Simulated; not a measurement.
# BAs (honeycomb bilayer): the gap up the ladder of methods

Which level of theory is worth its cost for the gap of BAs (honeycomb bilayer)?

Program: an electronic-structure code. Level of theory: density functionals, hybrids and G0W0, plane waves, PAW. Results are calculated unless marked as measured.

Report form: the programs' logs are mostly left out.

In doubt: masses and optical values from hybrid runs of this build are listed as unsure (step 6), which bears on the screening that GW takes from such a start.

## (1) The structure

The cell holds 4 atoms: 2 B and 2 As. Its edges and angles: a = 3.371 Å, b = 3.371 Å, c = 30.500 Å, α = 90.0°, β = 90.0°, γ = 120.0°. Regions: layer 1 (BAs-hc), 2 atoms (1 B and 1 As); layer 2 (BAs-hc), 2 atoms (1 B and 1 As). Vacuum lies along c.

The structure was relaxed with PBE-D3(BJ). The runs that relaxed it are not among those shown. The Coulomb interaction is cut off across the vacuum.

## (2) PBE on the 6×6×1 mesh

Levels along a band path, at the cheap level, show where the edges lie and whether the meshes to come will hold them.

This step: DFT, PBE, plane waves, PAW; PAW set soft_1.

input.yaml reads:

```yaml
crystal:
  lattice:
    - [3.371343881, 0.0, 0.0]
    - [-1.6856719405, 2.9196694459, 0.0]
    - [0.0, 0.0, 30.5]
  atoms:
    - { symbol: B, position: [0.3333333333, 0.6666666667, 0.4413039236] }
    - { symbol: As, position: [0.6666666667, 0.3333333333, 0.4398083649] }
    - { symbol: B, position: [0.0, 0.0, 0.5601916351] }
    - { symbol: As, position: [0.3333333333, 0.6666666667, 0.5584860113] }
  periodic: [true, true, false]
kpoints:
  mp_grid: { grid: [6, 6, 1] }
  band_path:
    path:
      - [0, 0, 0]
      - [0.5, 0, 0]
      - [0.3333333333333, 0.3333333333333, 0]
      - [0, 0, 0]
    npoints: 10
hamiltonian:
  xc: pbe
  pseudopotentials: { kind: paw, paw: { folder: soft_1 } }
scf:
  occupations: { method: fermi_dirac, width: 0.02 }
  n_extra_bands: 5
output:
  eigenvalues: true
  write_density: true
  write_potential: true
  elf: true
  volumetric_format: npy
```

The run is started by

```
dft run input.yaml --threads 4 --pin off --max-ram 17510MiB --backend cpu --events-out ev --progress --plain --runs-dir out
```

Elapsed: 4.5 s, on 4 threads of Arm Neoverse V1, shared host; peak memory 0.56 GiB; 17 s of CPU time.

Numbers from this step:

| Item | Value |
| --- | --- |
| filled bands | 18 |
| gap | 0.5204 eV |
| valence top at | K |
| conduction bottom at | K |
| least direct gap | 0.5204 eV |
| cell height | 30.50 Å |
| thickness between outer atoms | 3.672 Å |
| ionisation potential (top face) | 4.753 eV |
| electron affinity (top face) | 4.232 eV |

The gap is direct, at (0.333, 0.333, 0.000).

## (3) PBE+SOC on the 6×6×1 mesh

Spin-orbit coupling can split or shift the edges; a non-collinear run measures by how much.

This step: DFT, PBE with spin-orbit coupling, plane waves, PAW; PAW set soft_1.

input.yaml reads:

```yaml
crystal:
  lattice:
    - [3.371343881, 0.0, 0.0]
    - [-1.6856719405, 2.9196694459, 0.0]
    - [0.0, 0.0, 30.5]
  atoms:
    - { symbol: B, position: [0.3333333333, 0.6666666667, 0.4413039236] }
    - { symbol: As, position: [0.6666666667, 0.3333333333, 0.4398083649] }
    - { symbol: B, position: [0.0, 0.0, 0.5601916351] }
    - { symbol: As, position: [0.3333333333, 0.6666666667, 0.5584860113] }
  periodic: [true, true, false]
kpoints:
  mp_grid: { grid: [6, 6, 1] }
  band_path:
    path: [[0.0, 0.0, 0.0], [0.5, 0.0, 0.0], [0.3333333333, 0.3333333333, 0.0]]
    npoints: 1
hamiltonian:
  xc: pbe
  pseudopotentials: { kind: paw_fr, paw: { folder: soft_1 } }
scf:
  occupations: { method: fermi_dirac, width: 0.02 }
  n_extra_bands: 10
magnetization:
  noncollinear: true
  spin_orbit: true
output:
  eigenvalues: true
```

The job ended after 15 s (4 threads; peak memory 1.4 GiB; 57 s of CPU time).

This step gave:

```yaml
gap: 0.5187 eV
valence_top_at: K
conduction_bottom_at: K
least_direct_gap: 0.5187 eV
cell_height: 30.50 Å
thickness_between_outer_atoms: 3.672 Å
ionisation_potential_top_face: 4.752 eV
electron_affinity_top_face: 4.233 eV
```

The gap is that of PBE.

## (4) HSE06 on the 6×6×1 mesh

The screened hybrid is the usual rung above semilocal functionals: a quarter of exact exchange, cut off beyond a few ångström.

This step: DFT, HSE06, plane waves, PAW; PAW set soft_1.

input.yaml, the sections that differ from step 3:

```yaml
hamiltonian:
  xc: hse06
  pseudopotentials: { kind: paw, paw: { folder: soft_1 } }
scf:
  occupations: { method: fixed }
  n_extra_bands: 5
# crystal, kpoints, output: as in step 3
# magnetization: removed
```

Run time: 68 s. Hardware: 4 threads; peak memory 3.7 GiB; 4.3 min of CPU time.

Numbers from this step:

```
gap                             : 0.9401 eV
valence top at                  : K
conduction bottom at            : K
least direct gap                : 0.9401 eV
ionisation potential (top face) : 5.077 eV
electron affinity (top face)    : 4.137 eV
```

The gap stands +0.42 eV against PBE.

## (5) G0W0@PBE, 6×6×1 mesh, 442 empty bands, screening to 75 eV, PAW set soft_1 files

G0W0 replaces the xc potential by the self-energy, built once from these orbitals. Only a window of levels is corrected, while the sums run over the empty bands that the input names. This step takes PAW set soft_1 files.

This step: G0W0 on PBE, plane waves, PAW; PAW set soft_1.

input.yaml, as its differences from that of step 4:

```diff
@@ -13,7 +13,4 @@
   mp_grid: { grid: [6, 6, 1] }
-  band_path:
-    path: [[0.0, 0.0, 0.0], [0.5, 0.0, 0.0], [0.3333333333, 0.3333333333, 0.0]]
-    npoints: 1
 hamiltonian:
-  xc: hse06
+  xc: pbe
   pseudopotentials: { kind: paw, paw: { folder: soft_1 } }
@@ -21,4 +18,8 @@
   occupations: { method: fixed }
-  n_extra_bands: 5
-output:
-  eigenvalues: true
+  convergence: { dr2_threshold: 1.0e-10 }
+gw:
+  n_empty_bands: 442
+  ecut_chi: 75.0
+  qp_bands: [v2, c2]
+  qp_kpoints: band_edges
+  screening: { model: contour_deformation }
```

Run time: 4.4 min. Hardware: 4 threads; peak memory 4.1 GiB; 17 min of CPU time.

Numbers from this step:

```yaml
bands_summed: 460
plane_waves_in_the_screening_matrix: 469
g0w0_gap_on_the_mesh: 0.9888 eV
k_of_the_valence_top: 0.3333, 0.3333, 0
k_of_the_conduction_bottom: 0.3333, 0.3333, 0
starting_gap_on_the_mesh: 0.5203 eV
least_direct_g0w0_gap_on_the_computed_points: 0.9888 eV
```

The gap on the mesh goes from 0.52 eV to 0.99 eV, a correction of +0.47 eV. Between the two edge states, bare exchange in place of the xc potential would open the gap by 4.28 eV, and correlation takes back 3.81 eV.

## (6) G0W0@HSE06, 6×6×1 mesh, 205 empty bands, screening to 45 eV, PAW set soft_1 files

One-shot GW remembers its start. Another functional's orbitals and levels show by how much. Bands and cutoff are not those of the step before, so part of the change comes from them.

This step: G0W0 on HSE06, plane waves, PAW; PAW set soft_1.

input.yaml, as its differences from that of step 5:

```diff
@@ -14,3 +14,3 @@
 hamiltonian:
-  xc: pbe
+  xc: hse06
   pseudopotentials: { kind: paw, paw: { folder: soft_1 } }
@@ -18,6 +18,5 @@
   occupations: { method: fixed }
-  convergence: { dr2_threshold: 1.0e-10 }
 gw:
-  n_empty_bands: 442
-  ecut_chi: 75.0
+  n_empty_bands: 205
+  ecut_chi: 45
   qp_bands: [v2, c2]
```

The job ended after 4.2 min (4 threads; peak memory 3.7 GiB).

This step gave:

```
bands summed                                 : 223
plane waves in the screening matrix          : 195
G0W0 gap on the mesh                         : 1.269 eV
k of the valence top                         : 0.3333, 0.3333, 0
k of the conduction bottom                   : 0.3333, 0.3333, 0
starting gap on the mesh                     : 0.9403 eV
least direct G0W0 gap on the computed points : 1.269 eV
```

Against the run with 6×6×1 mesh, 442 empty bands, screening to 75 eV, PAW set soft_1 files on PBE, the gap moves by +0.28 eV, while the start moved by +0.42 eV.

## (7) All levels together

Times are wall times on 4 threads of Arm Neoverse V1, shared host, good to a factor of about two. G0W0 rows are gaps on the mesh, lowered by the amount that the mesh misses the start's edges, a rough step that assumes the same correction there, and left as they are where G0W0 moved an edge. Each GW time includes its own self-consistent start, and the row with a band path holds that path's cost.

```tsv
level	mesh	empty bands, cutoff	gap (eV)	least direct gap (eV)	time
PBE	6×6×1	-	0.52	0.52	4.5 s
PBE+SOC	6×6×1	-	0.52	0.52	15 s
HSE06	6×6×1	-	0.94	0.94	68 s
G0W0@PBE	6×6×1	442, 75 eV	0.99	-	4.4 min
G0W0@HSE06	6×6×1	205, 45 eV	1.27	-	4.2 min
```

## (8) What came out

```yaml
pbe: 0.52 eV
pbe_soc: 0.52 eV
hse06: 0.94 eV
g0w0_pbe: 0.99 eV (460 bands)
g0w0_hse06: 1.27 eV (223 bands)
how_g0w0_is_read: gap on the mesh, lowered by the amount that the mesh misses the start's edges, a rough step that assumes the same correction there
known_limits: not at the basis limit; coarse mesh for a sheet; no spin-orbit coupling
```

**Reading.** The lowest rung within 0.25 eV of G0W0@PBE is HSE06 (0.94 eV), though that yardstick moves with the start of G0W0. Of the functionals, HSE06 lies nearest G0W0@PBE (−0.05 eV), at 0.26 times its time. The G0W0 values span 0.28 eV over their starting points, which themselves span 0.42 eV; the highest and lowest are at different counts of bands, so the spread is not like for like. Spin-orbit coupling changes the PBE gap by −0.002 eV; only rows marked SOC hold it. The G0W0 rows differ in bands and cutoff, so their differences hold a basis part of either sign. Bands and cutoff are finite, so the gap is not at the basis limit. The miss can reach some tenths of an eV and take either sign; the mesh is an error of its own. The mesh in the plane is coarse for a sheet; gap and any exciton binding can still move on denser ones.

[Paths, hosts, dates, memory and timing lines, banners, echoed tables and standing remarks are left out of the program output.]

[Logs are printed without paths, hosts, clocks, repeated set-up lines and the standing remarks that a program may print on its own settings, such as how far it seeks lower states.]

[Runs of the session that timed out or met a known fault of the program may be left out.]

[Cells called generated may have been cut or substituted from an entry of the Crystallography Open Database or the Materials Project.]

[Hosts, paths, dates, database ids (printed as entryN), source tags and the programs' standing remarks are cut or masked in the printed files.]
